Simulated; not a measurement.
**Magnetic state of 1 ML Ni on Cu(111), hcp site, 3 substrate layers from several starts**

A self-consistent run ends on one state, which hangs on the start. Several orders of 1 ML Ni on Cu(111), hcp site, 3 substrate layers are therefore started and their energies compared.

Program: an electronic-structure code. Level of theory: PBE; plane-wave spin-polarised DFT, collinear, PAW, relaxation of atoms; PAW set soft_1. Results are calculated unless marked as measured.

## Step 1: The structure

The cell holds 4 atoms: 3 Cu and 1 Ni. Its edges and angles: a = 2.556 Å, b = 2.556 Å, c = 20.215 Å, α = 90.0°, β = 90.0°, γ = 120.0°. pseudomorphic film on the measured substrate lattice, hard-sphere layer spacings, unrelaxed, 14 A of vacuum. Vacuum lies along c.

## Step 2: Coarse relaxation

The atoms that the input leaves free are moved downhill until their forces fall under the threshold; the cell stays fixed.

Contents of input.yaml:

```yaml
crystal:
  lattice:
    - [2.556191, 0.0, 0.0]
    - [-1.278096, 2.213726, 0.0]
    - [0.0, 0.0, 20.214529]
  atoms:
    - { symbol: Cu, position: [0.0, 0.0, 0.346286] }
    - { symbol: Cu, position: [0.666667, 0.333333, 0.449534] }
    - { symbol: Cu, position: [0.333333, 0.666667, 0.552783] }
    - { symbol: Ni, position: [0.666667, 0.333333, 0.653714], spin: 1.0 }
magnetization:
  spin_polarized: true
kpoints:
  mp_grid: { grid: [12, 12, 1] }
hamiltonian:
  xc: pbe
  pseudopotentials: { kind: paw, paw: { folder: soft_1 } }
scf:
  occupations: { method: fermi_dirac, width: 0.05 }
  lower_state_search: "off"
relax:
  adjacent_minimum: "off"
  f_tol: 0.05
  max_steps: 40
```

On the command line:

```
dft run input.yaml --threads 4 --pin off --max-ram 8192MiB --backend cpu --events-out ev --progress --plain --runs-dir out
```

Numbers of over 12 decimals in the logs are rounded to 6 here.

The log of the run:

```text
Warning: the atoms were moved onto the symmetric positions of the space group found under crystal.symmetry.tolerance 1.0e-5 (fractional; no operation is sought that the atoms, as they stand in a round, miss by more than twice it, and no atom is moved by as much as it), and the run uses the moved positions. Before a round's move an operation carried an atom to 3.20e-6 Å from where it should land, the largest such dist [...]
Engine: dft, aarch64-unknown-linux-gnu
Pseudopotentials: kind: paw
Pseudopotential: Cu, paw, valence charge 19, recommended cutoff 420 eV (normal), soft_1/Cu.paw
Pseudopotential: Ni, paw, valence charge 18, recommended cutoff 420 eV (normal), soft_1/Ni.paw
Functional definition: PBE
  parameter kappa = 0.804
  parameter beta = 0.066725
  exchange = pbe_x(kappa = kappa, mu = beta*pi^2/3)
  correlation = pbe_c(beta = beta)
Crystal: 4 atoms, lattice volume = 114.388 Å³
Basis set: ecut = 420 eV, 2269 PW (Γ), exchange–correlation on 36×36×288 points (8 copies of the dense FFT grid, shifted against one another)
Bands: 46, of which v1, the nominal top of the filled ones, is band 38 counted from 1 (37 counted from 0)
Symmetry: 6 space group operations
Space group: P3m1 (ITA 156), of the structure as read, at distance tolerance 4.9e-5 Å
Magnetic group: BNS 156.49 (UNI 1279), of the structure as read, at distance tolerance 4.9e-5 Å
k-points: 19 of 144 (time reversal used)
Non-local potential: Cu, projectors of the file, l = 0: 3, l = 1: 2, l = 2: 3, l = 3: 1
Non-local potential: Ni, projectors of the file, l = 0: 3, l = 1: 2, l = 2: 3, l = 3: 1
PAW form: soft (Blöchl's): semilocal exchange-correlation on the pseudo side does not see the compensation charge
PAW one-centre angular grid: Cu, 590 points (default); XC on 64 Gauss nodes
PAW one-centre angular grid: Ni, 590 points (default); XC on 64 Gauss nodes
Initial density: superposition of atomic densities (neutral atoms: chi_scale 0, normalization atom)
Starting moments: Σ|m| = 1 μB on 1 of 4 sites
Initial wavefunctions: pseudopotential atomic-orbital guess
Functional: x = pbe(κ = 0.804, μ = 0.219515), c = pbe(β = 0.066725)
SCF iter   1: F=—  HF=-25721.765132 eV  |F-HF|=—  |Δ(HF+E_count)|=         —  Δρ=1.63e-1 (↑1.22e-1 ↓1.63e-1)  dr2=1.59e2  dr2_m=1.69e0  M=0.075 μB ∫|m|=0.096 μB  β_m=0.30  ethr=3.10e-3  ⟨swp⟩=8.2  Hψ=7743  notcnv=0  defer=8
preconditioner: auto → LDOS  [metal: Δε(μ)=0.054 eV  Ē_g=8.093 eV  σ=0.050 eV  W_gap=0.25  n_scr=16 (ndim 8)  ℏωp=22.8 eV  f_vac=0.537  D(μ)=5.60/eV (n_scr^D=48)]
spin=Collinear: LDOS preconditioning applied to the charge; magnetization (m = ρ↑ − ρ↓) channel mixes plain (no charge-response kernel on spin).
SCF iter   2: F=—  HF=-25715.831082 eV  |F-HF|=—  |Δ(HF+E_count)|=    5.93e0  Δρ=3.93e-2 (↑3.93e-2 ↓2.50e-2)  dr2=2.11e1  dr2_m=1.91e-1  M=0.332 μB ∫|m|=0.421 μB  β_m=0.30  ethr=3.10e-3  ⟨swp⟩=3.4  Hψ=4230  notcnv=0  defer=72
preconditioner: auto → none  [insulator: Δε(μ)=0.111 eV  Ē_g=7.690 eV  σ=0.050 eV  W_gap=0.50  n_scr=16 (ndim 8)  ℏωp=22.8 eV  f_vac=0.540  D(μ)=1.87/eV (n_scr^D=10)  ε∞_Penn≈9.8]
SCF iter   3: F=—  HF=-25754.220278 eV  |F-HF|=—  |Δ(HF+E_count)|=    3.84e1  Δρ=3.26e-1 (↑3.26e-1 ↓3.07e-1)  dr2=2.51e3  dr2_m=1.05e-1  M=0.456 μB ∫|m|=0.478 μB  β_m=0.30  ethr=3.10e-3  ⟨swp⟩=6.5  Hψ=4875  notcnv=0  defer=60
SCF iter   4: F=—  HF=-25718.578433 eV  |F-HF|=—  |Δ(HF+E_count)|=    3.56e1  Δρ=1.04e-1 (↑6.76e-2 ↓1.04e-1)  dr2=1.46e2  dr2_m=5.30e-1  M=0.029 μB ∫|m|=0.079 μB  β_m=0.30  ethr=3.10e-3  ⟨swp⟩=4.3  Hψ=4346  notcnv=0  defer=36
SCF iter   5: F=—  HF=-25719.487019 eV  |F-HF|=—  |Δ(HF+E_count)|=   9.09e-1  Δρ=1.29e-1 (↑1.13e-1 ↓1.29e-1)  dr2=1.16e2  dr2_m=2.62e-1  M=0.014 μB ∫|m|=0.070 μB  β_m=0.30  ethr=3.10e-3  ⟨swp⟩=3.1  Hψ=3241  notcnv=0  defer=74
[...]
SCF iter  44: F=—  HF=-25714.064050 eV  |F-HF|=—  |Δ(HF+E_count)|=   2.94e-5  Δρ=5.00e-4 (↑5.00e-4 ↓4.78e-4)  dr2=9.69e-5  dr2_m=2.36e-4  M=0.609 μB ∫|m|=0.697 μB  β_m=0.31  ethr=9.61e-8  ⟨swp⟩=2.1  Hψ=2700  notcnv=0  defer=74
SCF iter  45: F=—  HF=-25714.064129 eV  |F-HF|=—  |Δ(HF+E_count)|=   7.89e-5  Δρ=2.13e-4 (↑2.10e-4 ↓2.13e-4)  dr2=6.65e-4  dr2_m=9.68e-6  M=0.609 μB ∫|m|=0.701 μB  β_m=0.24  ethr=9.61e-8  ⟨swp⟩=2.0  Hψ=2795  notcnv=0  defer=74
SCF iter  46: F=—  HF=-25714.064114 eV  |F-HF|=—  |Δ(HF+E_count)|=   1.48e-5  Δρ=1.15e-4 (↑7.72e-5 ↓1.15e-4)  dr2=2.79e-5  dr2_m=5.92e-6  M=0.615 μB ∫|m|=0.707 μB  β_m=0.26  ethr=8.33e-8  ⟨swp⟩=3.0  Hψ=6184  notcnv=0
iter 47 did not close the SCF: its close was put off for a magnetic moment that had not settled (scf_convergence_deferred on its scf_iter line)
SCF iter  47: F=-25714.064119 eV  HF=-25714.064118 eV  |F-HF|=2.19e-7  |Δ(HF+E_count)|=   4.38e-6  Δρ=6.62e-5 (↑4.65e-5 ↓6.62e-5)  dr2=3.40e-6  dr2_m=2.65e-6  M=0.614 μB ∫|m|=0.706 μB  β_m=0.40  ethr=3.73e-8  ⟨swp⟩=3.0  Hψ=4574  notcnv=0
iter 48 did not close the SCF: its close was put off for a magnetic moment that had not settled (scf_convergence_deferred on its scf_iter line)
SCF iter  48: F=-25714.064081 eV  HF=-25714.064124 eV  |F-HF|=4.26e-5  |Δ(HF+E_count)|=   5.25e-6  Δρ=9.66e-5 (↑3.85e-5 ↓9.66e-5)  dr2=4.51e-5  dr2_m=2.86e-6  M=0.613 μB ∫|m|=0.705 μB  β_m=0.35  ethr=4.53e-9  ⟨swp⟩=1.4  Hψ=4672  notcnv=0  recentre
SCF iter  49: F=—  HF=-25714.064126 eV  |F-HF|=—  |Δ(HF+E_count)|=   2.14e-6  Δρ=9.73e-5 (↑4.15e-5 ↓9.73e-5)  dr2=1.09e-4  dr2_m=1.91e-6  M=0.616 μB ∫|m|=0.707 μB  β_m=0.24  ethr=4.53e-9  ⟨swp⟩=2.0  Hψ=2516  notcnv=0  defer=74
SCF iter  50: F=-25714.064098 eV  HF=-25714.064125 eV  |F-HF|=2.68e-5  |Δ(HF+E_count)|=   9.50e-7  Δρ=6.91e-5 (↑2.80e-5 ↓6.91e-5)  dr2=2.81e-5  dr2_m=7.02e-7  M=0.615 μB ∫|m|=0.707 μB  ethr=4.53e-9  ⟨swp⟩=1.4  Hψ=4435  notcnv=0
SCF 1 converged in 50 iterations: F = -25714.064098 eV  dr2 = 2.81e-5
[...]
relax step   1: F+E_penalty+E_count = -25714.06409797 eV  Δ(F+E_penalty+E_count) = +0.000e0 eV  max|allowed force component| = 8.944e-2 eV/Å  Δτ_max = 0.0000 Å  (50 SCF iters, dr2 threshold 6.25e-5 eV, accepted)
[...]
relax step   2: F+E_penalty+E_count = -25714.06455166 eV  Δ(F+E_penalty+E_count) = -4.537e-4 eV  max|allowed force component| = 5.372e-2 eV/Å  Δτ_max = 0.0040 Å  (10 SCF iters, accepted)
[...]
relax step   3: F+E_penalty+E_count = -25714.06480571 eV  Δ(F+E_penalty+E_count) = -2.540e-4 eV  max|allowed force component| = 8.381e-4 eV/Å  Δτ_max = 0.0067 Å  (10 SCF iters, accepted)
SCF converged after 10 iterations
Magnetization: 0.6057 μB (37.8028 up, 37.1972 down)
Absolute magnetization: 0.7003 μB (∫|ρ↑−ρ↓|, with the PAW one-centre terms)
Spin contamination: 0.0311 ħ² per cell (⟨S²⟩ above its minimum at these occupations)
Per-site moments (μB) at R_I (Å): [(0.016314, 1.054429), (0.011283, 1.054429), (0.00699872, 1.034920), (0.592617, 1.034920)]
Free energy (F): -25714.064806 eV
Harris-Foulkes:  -25714.064806 eV  (|F-HF|=2.64e-8)
Internal energy: -25714.034167 eV  (E = F + TS)
E sigma→0 (E₀):  -25714.049486 eV
Entropy (-TS):   -0.030639 eV (-7.660 meV/atom)
Fermi energy:    3.878163 eV
--- Per-component energies (eV) ---
  E_band       = -2335.556884
  E_kinetic    = 1121.649441
  E_local      = -125909.678035  (includes V_loc(G=0)·N_el)
  E_nonlocal   = 2557.437257
  E_hartree    = 61567.932175
  E_xc         = -316.699505
  E_vxc        = -408.538951  (∫ρ·V_xc dr)
  E_paw        = -7106.624816  (= ΣΔE_a)
  E_vpaw       = -2832.310622  (= ΣTr[D̂ρ^β])
  E_aug_tail   = 0.003590  (compensation charges beyond the density's cutoff)
  E_ewald      = 42371.945725
  E_smearing   = -0.030639  (= −TS)
  E_closure    = -0.000000  (closes the sum)
  Σ components = -25714.064806   (vs F -25714.064806, Δ=0.00e0)
--- Forces (eV/Å), atoms counted from 1 ---
  atom   1  Cu    -0.00000000    -0.00000000     0.00028417
  atom   2  Cu    -0.00000000    -0.00000000     0.00079135
  atom   3  Cu     0.00000000     0.00000000    -0.00086263
  atom   4  Ni    -0.00000000    -0.00000000    -0.00031093
  max |Σ_I F_I| component: 9.81e-5 eV/Å
--- Relaxed structure (3 steps of the walk, 3 accepted, 0 SCFs on fresh bases) ---
  F+E_penalty+E_count = -25714.06480571 eV   max|allowed force component| = 8.381e-4 eV/Å
  atoms:
    - { symbol: Cu, position: [6.47630009075022e-17, -2.8014838889893544e-17, 0.345775] }
    - { symbol: Cu, position: [0.666667, 0.333333, 0.449560] }
    - { symbol: Cu, position: [0.333333, 0.666667, 0.553307] }
    - { symbol: Ni, position: [0.666667, 0.333333, 0.653676] }
```

Elapsed: 26 s, on 4 threads of Arm Neoverse V2, shared host; peak memory 0.5 GiB.

Step by step:

| step | energy less that of the first step (eV) | largest force component (eV/Å) |
| --- | --- | --- |
| 1 | 0.0000 | 0.0894 |
| 2 | -0.0005 | 0.0537 |
| 3 | -0.0007 | 0.0008 |

The run keeps the 6 symmetry operations that it works with, so distortions that break them were not tested.

The atoms that moved most (Å):

| atom | dx | dy | dz | length |
| --- | --- | --- | --- | --- |
| Cu3 | 0.000 | 0.000 | 0.011 | 0.011 |
| Cu1 | 0.000 | 0.000 | -0.010 | 0.010 |

The relaxed structure:

```xyz
4
Lattice="2.5562 0.0000 0.0000 -1.2781 2.2137 0.0000 0.0000 0.0000 20.2145" Properties=species:S:1:pos:R:3
Cu    0.0000    0.0000    6.9897
Cu    1.2781    0.7379    9.0876
Cu    0.0000    1.4758   11.1848
Ni    1.2781    0.7379   13.2138
```

First to last step the energy falls by 0.001 eV; the largest move, 0.011 Å, is that of Cu3.

## Step 3: Relaxing the structure

Starting from the last geometry, the atoms are relaxed further.

input.yaml, the sections that differ from step 2:

```yaml
crystal:
  lattice:
    - [2.5561908, 2.9e-07, 0.0]
    - [-1.27809565, 2.21372603, 0.0]
    - [0.0, 0.0, 20.214529]
  atoms:
    - { symbol: Cu, position: [0.0, 0.0, 0.34577453] }
    - { symbol: Cu, position: [0.66666667, 0.33333333, 0.44955954] }
    - { symbol: Cu, position: [0.33333333, 0.66666667, 0.5533067] }
    - { symbol: Ni, position: [0.66666667, 0.33333333, 0.65367622], spin: 1.0 }
kpoints:
  mp_grid: { grid: [16, 16, 1] }
relax:
  adjacent_minimum: "off"
  f_tol: 0.01
  max_steps: 60
# magnetization, hamiltonian, scf: as in step 2
```

The log of the run:

```text
[...]
Crystal: 4 atoms, lattice volume = 114.388 Å³
Basis set: ecut = 420 eV, 2269 PW (Γ), exchange–correlation on 36×36×288 points (8 copies of the dense FFT grid, shifted against one another)
Bands: 46, of which v1, the nominal top of the filled ones, is band 38 counted from 1 (37 counted from 0)
Symmetry: 6 space group operations
[...]
k-points: 30 of 256 (time reversal used)
[...]
Starting moments: Σ|m| = 1 μB on 1 of 4 sites
[...]
SCF iter   1: F=—  HF=-25721.775426 eV  |F-HF|=—  |Δ(HF+E_count)|=         —  Δρ=1.62e-1 (↑1.22e-1 ↓1.62e-1)  dr2=1.58e2  dr2_m=1.69e0  M=0.048 μB ∫|m|=0.105 μB  β_m=0.30  ethr=3.10e-3  ⟨swp⟩=8.4  Hψ=12164  notcnv=0  defer=19
[...]
SCF iter  13: F=—  HF=-25714.076883 eV  |F-HF|=—  |Δ(HF+E_count)|=   2.81e-4  Δρ=2.23e-3 (↑1.87e-3 ↓2.23e-3)  dr2=6.07e-4  dr2_m=4.39e-3  M=0.286 μB ∫|m|=0.421 μB  β_m=0.30  ethr=1.47e-7  ⟨swp⟩=2.0  Hψ=4645  notcnv=0  defer=122
[...]
spin-set hold released at iteration 13 (site moments contracting): the magnetisation degrees of freedom join the quasi-Newton model from the next iteration; the mixer history was flushed
SCF iter  14: F=—  HF=-25714.077130 eV  |F-HF|=—  |Δ(HF+E_count)|=   2.47e-4  Δρ=2.14e-3 (↑1.69e-3 ↓2.14e-3)  dr2=1.13e-3  dr2_m=3.82e-3  M=0.278 μB ∫|m|=0.411 μB  β_m=0.65  ethr=1.47e-7  ⟨swp⟩=2.0  Hψ=3171  notcnv=0  defer=122
[...]
SCF iter  25: F=-25714.078739 eV  HF=-25714.078739 eV  |F-HF|=2.00e-8  |Δ(HF+E_count)|=   8.88e-8  Δρ=4.84e-6 (↑2.89e-6 ↓4.84e-6)  dr2=3.63e-8  dr2_m=3.81e-9  M=0.156 μB ∫|m|=0.228 μB  ethr=2.56e-11  ⟨swp⟩=1.4  Hψ=7444  notcnv=0
SCF 1 converged in 25 iterations: F = -25714.078739 eV  dr2 = 3.63e-8
[...]
relax step   1: F+E_penalty+E_count = -25714.07873944 eV  Δ(F+E_penalty+E_count) = +0.000e0 eV  max|allowed force component| = 4.075e-2 eV/Å  Δτ_max = 0.0000 Å  (25 SCF iters, dr2 threshold 2.50e-6 eV, accepted)
[...]
relax step   2: F+E_penalty+E_count = -25714.07882877 eV  Δ(F+E_penalty+E_count) = -8.933e-5 eV  max|allowed force component| = 2.420e-2 eV/Å  Δτ_max = 0.0019 Å  (8 SCF iters, dr2 threshold 1.04e-7 eV, accepted)
[...]
relax step   3: F+E_penalty+E_count = -25714.07887670 eV  Δ(F+E_penalty+E_count) = -4.793e-5 eV  max|allowed force component| = 2.044e-4 eV/Å  Δτ_max = 0.0025 Å  (8 SCF iters, accepted)
SCF converged after 8 iterations
Magnetization: 0.1560 μB (37.5780 up, 37.4220 down)
Absolute magnetization: 0.2291 μB (∫|ρ↑−ρ↓|, with the PAW one-centre terms)
[...]
Per-site moments (μB) at R_I (Å): [(-0.00169749, 1.054429), (-0.00264831, 1.054429), (-0.00588751, 1.032764), (0.189729, 1.032764)]
Free energy (F): -25714.078877 eV
[...]
Internal energy: -25714.055373 eV  (E = F + TS)
E sigma→0 (E₀):  -25714.067125 eV
Entropy (-TS):   -0.023504 eV (-5.876 meV/atom)
Fermi energy:    3.852505 eV
[...]
--- Forces (eV/Å), atoms counted from 1 ---
  atom   1  Cu    -0.00000000     0.00000000     0.00016641
  atom   2  Cu     0.00000000     0.00000000    -0.00009196
  atom   3  Cu    -0.00000000    -0.00000000    -0.00018944
  atom   4  Ni     0.00000000     0.00000000     0.00017477
  max |Σ_I F_I| component: 5.98e-5 eV/Å
--- Relaxed structure (3 steps of the walk, 3 accepted, 0 SCFs on fresh bases) ---
  F+E_penalty+E_count = -25714.07887670 eV   max|allowed force component| = 2.044e-4 eV/Å
  atoms:
    - { symbol: Cu, position: [-6.481177116825062e-17, 2.7731195059047324e-17, 0.345919] }
    - { symbol: Cu, position: [0.666667, 0.333333, 0.449529] }
    - { symbol: Cu, position: [0.333333, 0.666667, 0.553410] }
    - { symbol: Ni, position: [0.666667, 0.333333, 0.653459] }
```

Wall time 27 s (4 threads); peak memory 0.56 GiB.

No atom moved by 0.005 Å in the relaxation.

[end of part 1 of 2]

[Logs and program files are shortened in this print: banners, set-up blocks, solver, clock and traceback lines can be left out without a mark of their own.]

[Logs are printed without paths, hosts, clocks, repeated set-up lines and the standing remarks that a program may print on its own settings, such as how far it seeks lower states.]

[Hosts, paths, dates, database ids (printed as entryN), source tags and the programs' standing remarks are cut or masked in the printed files.]

[Where a cell is said to come from a database of computed structures, the database is the Materials Project.]
